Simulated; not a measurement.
# B on Ru(0001): change of the work function

How does B on the fcc site change the work function of Ru(0001) as the layer fills?

Method: plane-wave DFT, PBE, built-in PAW.

## (1) The starting structure

The cell holds 4 atoms: 4 Ru. Cell: a = 2.700 Å, b = 2.700 Å, c = 24.415 Å, α = 90.0°, β = 90.0°, γ = 60.0°. Vacuum lies along c.

## (2) The clean slab

The bare slab comes first, as the zero from which every change is counted. The two lowest layers are held at bulk places and the upper ones relax. The dipole correction removes the false field that a one-sided slab makes across the periodic vacuum, so each face gets a flat vacuum level of its own.

The input, input.yaml:

```yaml
crystal:
  lattice:
    - [2.7, 0.0, 0.0]
    - [1.35, 2.3382685902, 0.0]
    - [0.0, 0.0, 24.4152]
  atoms:
    - { symbol: Ru, position: [0.6666666667, 0.6666666667, 0.3686228251] }
    - { symbol: Ru, position: [0.0, 0.0, 0.4562076084] }
    - { symbol: Ru, position: [0.6666666667, 0.6666666667, 0.5437923916] }
    - { symbol: Ru, position: [0.0, 0.0, 0.6313771749] }
kpoints:
  mp_grid: { grid: [13, 13, 1] }
hamiltonian:
  xc: pbe
scf:
  occupations: { method: fermi_dirac, width: 0.1 }
  convergence: { dr2_threshold: 1.0e-08 }
efield:
  axis: 3
  dipole_correction: true
  ramp_position: 0.97
  ramp_width: 0.06
relax:
  f_tol: 0.02
  max_steps: 60
  constraints: [{ sites: [0, 1] }]
output:
  write_potential: true
  write_density: true
  volumetric_format: npy
```

Run with:

```console
$ dft run input.yaml --threads 4 --pin off --max-ram 12288MiB --backend cpu --events-out ev --progress --plain --runs-dir out
```

Numbers of over 12 decimals in the logs are rounded to 6 here.

The log of the run:

```text
Engine: dft, aarch64-unknown-linux-gnu
Pseudopotentials: kind: paw
Pseudopotential: Ru, paw, valence charge 16, recommended cutoff 420 eV (normal), Ru.paw
Functional definition: PBE
  parameter kappa = 0.804
  parameter beta = 0.066725
  exchange = pbe_x(kappa = kappa, mu = beta*pi^2/3)
  correlation = pbe_c(beta = beta)
Crystal: 4 atoms, lattice volume = 154.141 Å³
Basis set: ecut = 420 eV, 3063 PW (Γ), exchange–correlation on 40×40×360 points (8 copies of the dense FFT grid, shifted against one another)
Bands: 39, of which v1, the nominal top of the filled ones, is band 32 counted from 1 (31 counted from 0)
Symmetry: 6 space group operations
k-points: 21 of 169 (time reversal used)
Non-local potential: Ru, projectors of the file, l = 0: 3, l = 1: 2, l = 2: 2, l = 3: 1
PAW form: soft (Blöchl's): semilocal exchange-correlation on the pseudo side does not see the compensation charge
PAW one-centre angular grid: Ru, 590 points (default); XC on 64 Gauss nodes
Initial density: superposition of atomic densities (neutral atoms: chi_scale 0, normalization atom), corrected by the library's trained network
Initial wavefunctions: pseudopotential atomic-orbital guess
Functional: x = pbe(κ = 0.804, μ = 0.219515), c = pbe(β = 0.066725)
SCF iter   1: F=—  HF=-23512.720402 eV  |F-HF|=—  |Δ(HF+E_count)|=         —  Δρ=7.21e-3  dr2=2.92e-1  ethr=1.77e-3  p=0.000 e·Å  D=2.55e-14 V/Å  ΔV_dip=-0.00 eV  dr2_dipole=1.56e-7  V_vac-E_F(+/−)=4.74/4.74 eV  ⟨swp⟩=7.6  Hψ=3643  notcnv=0
efield: sawtooth ramp at fractional position 0.9700 (set: `efield.ramp_position`, or a place that a band, a saddle search or an elastic batch's reference lends), width 0.0600; the density the first Hamiltonian is built on has a dipole p = 0.000 e·Å; the dipole correction subtracts the counter field D = 2.55e-14 V/Å, which shifts the + side's vacuum level by -0.00 eV against the − side's; the planar-averaged density in the ramp window peaks in size at 5.1e-6 e/Å³
preconditioner: auto → LDOS  [metal: Δε(μ)=0.017 eV  Ē_g=4.714 eV  σ=0.100 eV  W_gap=0.04  n_scr=18 (ndim 8)  ℏωp=16.9 eV  f_vac=0.584  D(μ)=4.86/eV (n_scr^D=18)  β→1.0]
SCF iter   2: F=—  HF=-23512.718036 eV  |F-HF|=—  |Δ(HF+E_count)|=   2.37e-3  Δρ=2.12e-3  dr2=1.05e-2  ethr=4.56e-4  p=0.000 e·Å  D=5.18e-6 V/Å  ΔV_dip=-0.00 eV  dr2_dipole=1.82e-9  V_vac-E_F(+/−)=4.99/4.99 eV  ⟨swp⟩=1.2  Hψ=993  notcnv=0
SCF iter   3: F=—  HF=-23512.716639 eV  |F-HF|=—  |Δ(HF+E_count)|=   1.40e-3  Δρ=6.12e-4  dr2=8.22e-4  ethr=1.63e-5  p=0.000 e·Å  D=1.15e-5 V/Å  ΔV_dip=-0.00 eV  dr2_dipole=2.13e-7  V_vac-E_F(+/−)=5.04/5.04 eV  ⟨swp⟩=2.3  Hψ=1371  notcnv=0
SCF iter   4: F=—  HF=-23512.716589 eV  |F-HF|=—  |Δ(HF+E_count)|=   5.04e-5  Δρ=1.81e-4  dr2=1.93e-4  ethr=1.28e-6  p=-0.000 e·Å  D=-3.23e-6 V/Å  ΔV_dip=0.00 eV  dr2_dipole=9.99e-8  V_vac-E_F(+/−)=5.06/5.06 eV  ⟨swp⟩=2.1  Hψ=1241  notcnv=0
SCF iter   5: F=—  HF=-23512.716566 eV  |F-HF|=—  |Δ(HF+E_count)|=   2.24e-5  Δρ=7.56e-5  dr2=1.96e-5  ethr=3.02e-7  p=0.000 e·Å  D=1.91e-6 V/Å  ΔV_dip=-0.00 eV  dr2_dipole=1.49e-9  V_vac-E_F(+/−)=5.07/5.07 eV  ⟨swp⟩=3.3  Hψ=1516  notcnv=0
SCF iter   6: F=—  HF=-23512.716563 eV  |F-HF|=—  |Δ(HF+E_count)|=   3.48e-6  Δρ=2.78e-5  dr2=1.72e-6  ethr=3.06e-8  p=-0.000 e·Å  D=-7.33e-7 V/Å  ΔV_dip=0.00 eV  dr2_dipole=7.78e-10  V_vac-E_F(+/−)=5.08/5.08 eV  ⟨swp⟩=2.2  Hψ=1233  notcnv=0
SCF iter   7: F=—  HF=-23512.716565 eV  |F-HF|=—  |Δ(HF+E_count)|=   1.72e-6  Δρ=9.74e-6  dr2=1.48e-7  ethr=2.69e-9  p=-0.000 e·Å  D=-5.60e-7 V/Å  ΔV_dip=0.00 eV  dr2_dipole=2.97e-14  V_vac-E_F(+/−)=5.08/5.08 eV  ⟨swp⟩=2.7  Hψ=1590  notcnv=0
SCF iter   8: F=—  HF=-23512.716565 eV  |F-HF|=—  |Δ(HF+E_count)|=   3.56e-7  Δρ=2.95e-6  dr2=1.12e-8  ethr=2.32e-10  p=-0.000 e·Å  D=-3.49e-8 V/Å  ΔV_dip=0.00 eV  dr2_dipole=1.59e-13  V_vac-E_F(+/−)=5.08/5.08 eV  ⟨swp⟩=2.6  Hψ=1366  notcnv=0
SCF iter   9: F=-23512.716565 eV  HF=-23512.716565 eV  |F-HF|=3.58e-9  |Δ(HF+E_count)|=   3.47e-8  Δρ=6.53e-7  dr2=8.38e-10  ethr=1.56e-11  p=-0.000 e·Å  D=-1.31e-7 V/Å  ΔV_dip=0.00 eV  dr2_dipole=9.49e-12  V_vac-E_F(+/−)=5.08/5.08 eV  ⟨swp⟩=10.1  Hψ=5922  notcnv=0
SCF 1 converged in 9 iterations: F = -23512.716565 eV  dr2 = 8.38e-10
  greatest PAW one-centre occupation: 0.998 electrons in one spin orbital (limit 2), on the Ru atom at site 3 (counted from 0), in its partial waves of l = 0
relax step   1: F+E_penalty+E_count = -23512.71656510 eV  Δ(F+E_penalty+E_count) = +0.000e0 eV  max|allowed force component| = 5.687e-1 eV/Å  Δτ_max = 0.0000 Å  (9 SCF iters, accepted)
Initial density: handed on by an earlier stage of this run
Initial wavefunctions: those handed on with the density
iter 1 solved again at ethr=3.28e-4 eV; its pass at ethr=3.10e-3 eV (dr2=2.10e-1 eV) is discarded
SCF iter   1: F=—  HF=-23512.734557 eV  |F-HF|=—  |Δ(HF+E_count)|=         —  Δρ=4.55e-3  dr2=1.86e-1  ethr=3.28e-4  p=-0.000 e·Å  D=-1.64e-8 V/Å  ΔV_dip=0.00 eV  dr2_dipole=5.81e-2  V_vac-E_F(+/−)=5.07/5.07 eV  ⟨swp⟩=1.4  Hψ=2543  notcnv=0
efield: sawtooth ramp at fractional position 0.9700 (set: `efield.ramp_position`, or a place that a band, a saddle search or an elastic batch's reference lends), width 0.0600; the density the first Hamiltonian is built on has a dipole p = -0.000 e·Å; the dipole correction subtracts the counter field D = -1.64e-8 V/Å, which shifts the + side's vacuum level by +0.00 eV against the − side's; the planar-averaged density in the ramp window peaks in size at 1.2e-6 e/Å³
preconditioner: auto → LDOS  [metal: Δε(μ)=0.006 eV  Ē_g=4.782 eV  σ=0.100 eV  W_gap=0.01  n_scr=18 (ndim 8)  ℏωp=16.9 eV  f_vac=0.589  D(μ)=4.90/eV (n_scr^D=18)  β→1.0]
SCF iter   2: F=—  HF=-23512.731296 eV  |F-HF|=—  |Δ(HF+E_count)|=   3.26e-3  Δρ=1.54e-3  dr2=8.45e-3  ethr=2.91e-4  p=0.001 e·Å  D=1.44e-3 V/Å  ΔV_dip=-0.04 eV  dr2_dipole=7.65e-4  V_vac-E_F(+/−)=5.02/5.06 eV  ⟨swp⟩=1.8  Hψ=925  notcnv=0
SCF iter   3: F=—  HF=-23512.731483 eV  |F-HF|=—  |Δ(HF+E_count)|=   1.87e-4  Δρ=1.65e-3  dr2=1.01e-2  ethr=1.32e-5  p=0.002 e·Å  D=1.86e-3 V/Å  ΔV_dip=-0.05 eV  dr2_dipole=1.82e-4  V_vac-E_F(+/−)=5.02/5.07 eV  ⟨swp⟩=3.0  Hψ=1759  notcnv=0
SCF iter   4: F=—  HF=-23512.729034 eV  |F-HF|=—  |Δ(HF+E_count)|=   2.45e-3  Δρ=2.70e-4  dr2=2.25e-4  ethr=1.32e-5  p=0.002 e·Å  D=1.79e-3 V/Å  ΔV_dip=-0.04 eV  dr2_dipole=1.54e-5  V_vac-E_F(+/−)=5.02/5.06 eV  ⟨swp⟩=2.4  Hψ=1265  notcnv=0
SCF iter   5: F=—  HF=-23512.728993 eV  |F-HF|=—  |Δ(HF+E_count)|=   4.01e-5  Δρ=6.51e-5  dr2=1.55e-5  ethr=3.52e-7  p=0.001 e·Å  D=1.73e-3 V/Å  ΔV_dip=-0.04 eV  dr2_dipole=4.01e-7  V_vac-E_F(+/−)=5.02/5.06 eV  ⟨swp⟩=3.1  Hψ=1625  notcnv=0
SCF iter   6: F=—  HF=-23512.729002 eV  |F-HF|=—  |Δ(HF+E_count)|=   8.14e-6  Δρ=2.78e-5  dr2=1.49e-6  ethr=2.41e-8  p=0.002 e·Å  D=1.76e-3 V/Å  ΔV_dip=-0.04 eV  dr2_dipole=2.31e-8  V_vac-E_F(+/−)=5.02/5.06 eV  ⟨swp⟩=2.4  Hψ=1314  notcnv=0
SCF iter   7: F=—  HF=-23512.729002 eV  |F-HF|=—  |Δ(HF+E_count)|=   8.52e-7  Δρ=7.79e-6  dr2=1.88e-7  ethr=2.33e-9  p=0.002 e·Å  D=1.79e-3 V/Å  ΔV_dip=-0.04 eV  dr2_dipole=6.00e-9  V_vac-E_F(+/−)=5.01/5.06 eV  ⟨swp⟩=3.0  Hψ=1526  notcnv=0
SCF iter   8: F=—  HF=-23512.729003 eV  |F-HF|=—  |Δ(HF+E_count)|=   1.32e-7  Δρ=2.85e-6  dr2=2.67e-8  ethr=2.94e-10  p=0.002 e·Å  D=1.79e-3 V/Å  ΔV_dip=-0.04 eV  dr2_dipole=5.35e-11  V_vac-E_F(+/−)=5.01/5.06 eV  ⟨swp⟩=2.5  Hψ=1352  notcnv=0
SCF iter   9: F=-23512.729003 eV  HF=-23512.729003 eV  |F-HF|=7.77e-9  |Δ(HF+E_count)|=   7.55e-8  Δρ=1.13e-6  dr2=3.58e-9  ethr=1.56e-11  p=0.002 e·Å  D=1.80e-3 V/Å  ΔV_dip=-0.04 eV  dr2_dipole=3.40e-10  V_vac-E_F(+/−)=5.01/5.06 eV  ⟨swp⟩=10.7  Hψ=6234  notcnv=0
SCF 2 converged in 9 iterations: F = -23512.729003 eV  dr2 = 3.58e-9
relax step   2: F+E_penalty+E_count = -23512.72900266 eV  Δ(F+E_penalty+E_count) = -1.244e-2 eV  max|allowed force component| = 2.629e-1 eV/Å  Δτ_max = 0.0691 Å  (9 SCF iters, accepted)
SCF iter   1: F=—  HF=-23512.733546 eV  |F-HF|=—  |Δ(HF+E_count)|=         —  Δρ=2.32e-3  dr2=4.65e-2  ethr=6.05e-4  p=0.002 e·Å  D=1.80e-3 V/Å  ΔV_dip=-0.04 eV  dr2_dipole=1.26e-2  V_vac-E_F(+/−)=5.02/5.06 eV  ⟨swp⟩=2.4  Hψ=1350  notcnv=0
efield: sawtooth ramp at fractional position 0.9700 (set: `efield.ramp_position`, or a place that a band, a saddle search or an elastic batch's reference lends), width 0.0600; the density the first Hamiltonian is built on has a dipole p = 0.002 e·Å; the dipole correction subtracts the counter field D = 1.80e-3 V/Å, which shifts the + side's vacuum level by -0.04 eV against the − side's; the planar-averaged density in the ramp window peaks in size at 1.5e-6 e/Å³
preconditioner: auto → LDOS  [metal: Δε(μ)=0.016 eV  Ē_g=4.749 eV  σ=0.100 eV  W_gap=0.04  n_scr=18 (ndim 8)  ℏωp=16.9 eV  f_vac=0.586  D(μ)=4.94/eV (n_scr^D=18)  β→1.0]
SCF iter   2: F=—  HF=-23512.732789 eV  |F-HF|=—  |Δ(HF+E_count)|=   7.57e-4  Δρ=7.23e-4  dr2=2.24e-3  ethr=7.27e-5  p=0.001 e·Å  D=1.69e-3 V/Å  ΔV_dip=-0.04 eV  dr2_dipole=5.51e-4  V_vac-E_F(+/−)=5.02/5.06 eV  ⟨swp⟩=1.2  Hψ=991  notcnv=0
SCF iter   3: F=—  HF=-23512.732656 eV  |F-HF|=—  |Δ(HF+E_count)|=   1.33e-4  Δρ=6.97e-4  dr2=1.49e-3  ethr=3.49e-6  p=0.001 e·Å  D=1.11e-3 V/Å  ΔV_dip=-0.03 eV  dr2_dipole=1.08e-4  V_vac-E_F(+/−)=5.03/5.06 eV  ⟨swp⟩=3.0  Hψ=1765  notcnv=0
SCF iter   4: F=—  HF=-23512.732358 eV  |F-HF|=—  |Δ(HF+E_count)|=   2.98e-4  Δρ=2.53e-4  dr2=1.97e-4  ethr=2.33e-6  p=0.001 e·Å  D=1.15e-3 V/Å  ΔV_dip=-0.03 eV  dr2_dipole=3.60e-5  V_vac-E_F(+/−)=5.03/5.06 eV  ⟨swp⟩=2.0  Hψ=1128  notcnv=0
SCF iter   5: F=—  HF=-23512.732332 eV  |F-HF|=—  |Δ(HF+E_count)|=   2.65e-5  Δρ=4.90e-5  dr2=9.78e-6  ethr=3.08e-7  p=0.001 e·Å  D=1.25e-3 V/Å  ΔV_dip=-0.03 eV  dr2_dipole=9.24e-7  V_vac-E_F(+/−)=5.03/5.06 eV  ⟨swp⟩=2.2  Hψ=1308  notcnv=0
SCF iter   6: F=—  HF=-23512.732330 eV  |F-HF|=—  |Δ(HF+E_count)|=   2.10e-6  Δρ=1.38e-5  dr2=4.37e-7  ethr=1.53e-8  p=0.001 e·Å  D=1.26e-3 V/Å  ΔV_dip=-0.03 eV  dr2_dipole=8.07e-9  V_vac-E_F(+/−)=5.03/5.06 eV  ⟨swp⟩=2.5  Hψ=1587  notcnv=0
SCF iter   7: F=—  HF=-23512.732330 eV  |F-HF|=—  |Δ(HF+E_count)|=   1.59e-7  Δρ=4.30e-6  dr2=5.39e-8  ethr=6.84e-10  p=0.001 e·Å  D=1.26e-3 V/Å  ΔV_dip=-0.03 eV  dr2_dipole=8.06e-9  V_vac-E_F(+/−)=5.03/5.06 eV  ⟨swp⟩=2.8  Hψ=1596  notcnv=0
SCF iter   8: F=-23512.732330 eV  HF=-23512.732330 eV  |F-HF|=9.12e-9  |Δ(HF+E_count)|=   4.31e-8  Δρ=1.41e-6  dr2=7.22e-9  ethr=1.56e-11  p=0.001 e·Å  D=1.26e-3 V/Å  ΔV_dip=-0.03 eV  dr2_dipole=1.61e-10  V_vac-E_F(+/−)=5.03/5.06 eV  ⟨swp⟩=11.0  Hψ=6417  notcnv=0
SCF 3 converged in 8 iterations: F = -23512.732330 eV  dr2 = 7.22e-9
relax step   3: F+E_penalty+E_count = -23512.73233009 eV  Δ(F+E_penalty+E_count) = -3.327e-3 eV  max|allowed force component| = 1.603e-2 eV/Å  Δτ_max = 0.0311 Å  (8 SCF iters, accepted)
NSCF: frozen V_eff on 21 k-points
the band table was solved once a step of the walk had ended and its energy, with any forces and stress, was formed, with the checks that follow a solve (3588 applications of the Hamiltonian). They found nothing against the state; the energy, forces and stress were not computed again (output.eigenvalues in the input reference)
WARN: The input density's exchange-correlation potential varies sharply where the density is thin. Do not read a vacuum level from v_tot or v_xc, or from such a field of the output density. On a cell that repeats whose density bears no net charge and no dipole along the vacuum's axis use v_es (v_loc + v_h of the components); under efield.dipole_correction with no amplitude use v_es + v_field, which holds any external [...]
SCF converged after 8 iterations
Free energy (F): -23512.732330 eV
Harris-Foulkes:  -23512.732330 eV  (|F-HF|=9.12e-9)
Internal energy: -23512.571401 eV  (E = F + TS)
E sigma→0 (E₀):  -23512.651866 eV
Entropy (-TS):   -0.160929 eV (-40.232 meV/atom)
Fermi energy:    5.082698 eV
Dipole field:    D = 0.001282 V/Å  (p = 0.001092 e·Å, saw-weighted, corrected)
Work function:   Φ+ = 5.0297 eV   Φ− = 5.0610 eV
Levels:          The Fermi level and band energies are counted from a zero that moves with the ramp; work functions are not
--- Per-component energies (eV) ---
  E_band       = -1381.779936
  E_kinetic    = 2053.729410
  E_local      = -108503.048941  (includes V_loc(G=0)·N_el)
  E_nonlocal   = 1374.272099
  E_hartree    = 52766.973223
  E_xc         = -759.275095
  E_vxc        = -952.836403  (∫ρ·V_xc dr)
  E_paw        = -13843.631280  (= ΣΔE_a)
  E_vpaw       = -887.854998  (= ΣTr[D̂ρ^β])
  E_aug_tail   = -0.000771  (compensation charges beyond the density's cutoff)
  E_efield     = 0.000001  (sawtooth field / dipole correction)
  E_vefield    = 0.000354  (∫n·V_field dr)
  E_ewald      = 43398.409952
  E_smearing   = -0.160929  (= −TS)
  E_closure    = -0.000000  (closes the sum)
  Σ components = -23512.732330   (vs F -23512.732330, Δ=0.00e0)
--- Forces (eV/Å), atoms counted from 1 ---
  atom   1  Ru     0.00000000     0.00000000     0.52167281
  atom   2  Ru    -0.00000000     0.00000000    -0.50687210
  atom   3  Ru    -0.00000000    -0.00000000    -0.01602522
  atom   4  Ru    -0.00000000     0.00000000     0.00121744
  max |Σ_I F_I| component: 7.07e-6 eV/Å
--- Band table (eV; the first three rows and the last of 21) ---
  k-point 0: bands = [... 28 lower, 3.1048, 3.1048, 3.3074, 4.2667, 4.2667, 5.1722, 5.2424, 5.2424, ... 3 higher]
  k-point 1: bands = [... 28 lower, 3.1072, 3.2475, 3.3708, 4.1224, 4.2142, 4.7442, 5.0216, 5.1917, ... 3 higher]
  k-point 2: bands = [... 28 lower, 3.2440, 3.4232, 3.6628, 3.6911, 4.1403, 4.2651, 4.7995, 5.1010, ... 3 higher]
  k-point 20: bands = [... 28 lower, 3.1763, 3.8359, 4.4677, 5.6416, 5.6738, 5.8513, 6.2428, 6.4258, ... 3 higher]
--- Relaxed structure (3 steps of the walk, 3 accepted, 0 SCFs on fresh bases) ---
  F+E_penalty+E_count = -23512.73233009 eV   max|allowed force component| = 1.603e-2 eV/Å
  atoms:
    - { symbol: Ru, position: [0.666667, 0.666667, 0.3686228251] }
    - { symbol: Ru, position: [0.0, 0.0, 0.456208] }
    - { symbol: Ru, position: [0.666667, 0.666667, 0.544645] }
    - { symbol: Ru, position: [-1.5625773380187427e-18, 0, 0.629821] }
```

Wall time 9 s (4 threads of Arm Neoverse V2, shared host); peak memory 0.45 GiB; 33 s of CPU time.

Relaxation path:

```
step  energy less that of the first step (eV)  largest force component (eV/Å)
   1                                   0.0000                          0.5687
   2                                  -0.0124                          0.2629
   3                                  -0.0158                          0.0160
```

The run keeps the 6 symmetry operations that it works with, so distortions that break them were not tested.

The atoms that moved most (Å):

| atom | dx | dy | dz | length |
| --- | --- | --- | --- | --- |
| Ru4 | 0.000 | 0.000 | -0.038 | 0.038 |
| Ru3 | 0.000 | 0.000 | 0.021 | 0.021 |

Final coordinates:

```xyz
4
Lattice="2.7000 0.0000 0.0000 1.3500 2.3383 0.0000 0.0000 0.0000 24.4152" Properties=species:S:1:pos:R:3
Ru    2.7000    1.5588    9.0000
Ru    0.0000    0.0000   11.1384
Ru    2.7000    1.5588   13.2976
Ru    0.0000    0.0000   15.3772
```

Numbers from this step:

* energy at zero smearing: -23512.6519 eV
* work function, upper face: 5.030 eV
* work function, lower face: 5.061 eV
* dipole along the normal: 0.001092 e·Å
* step between the vacuum levels: -0.03130 eV

Running mean over 2.138 Å of the planar mean; the ramp of the sawtooth is left out. Table of electron's electrostatic potential energy less the Fermi level by z:

```csv
z (Å),electron's electrostatic potential energy less the Fermi level (eV)
3.0,5.06
3.5,5.06
4.0,5.06
4.5,5.06
5.0,5.05
5.5,5.03
6.0,4.97
6.5,4.74
7.0,3.92
7.5,0.726
8.0,-6.29
8.5,-12.4
9.0,-14.3
9.5,-14.5
10.0,-14.7
10.5,-14.7
11.0,-14.8
11.5,-14.8
12.0,-14.6
12.5,-14.6
13.0,-14.9
13.5,-15.0
14.0,-15.5
14.5,-15.5
15.0,-14.9
15.5,-14.2
16.0,-11.4
16.5,-4.44
17.0,1.86
17.5,4.20
18.0,4.79
18.5,4.96
19.0,5.01
19.5,5.02
20.0,5.03
20.5,5.03
21.0,5.03
```

The relaxation took 3 steps and lowered the energy by 0.016 eV; the largest force on the free atoms ends at 0.016 eV/Å.

The work function of the upper face is 5.03 eV.

(Part 1 of 5 ends here.)

[Logs are printed without paths, hosts, clocks, repeated set-up lines and the standing remarks that a program may print on its own settings, such as how far it seeks lower states.]

[Hosts, paths, dates, database ids (printed as entryN), source tags and the programs' standing remarks are cut or masked in the printed files.]

[Maps of the electrostatic potential energy from the program leave out the sawtooth potential of an applied field or a dipole correction, so their vacuum need not be flat; planar profiles and work functions include it.]
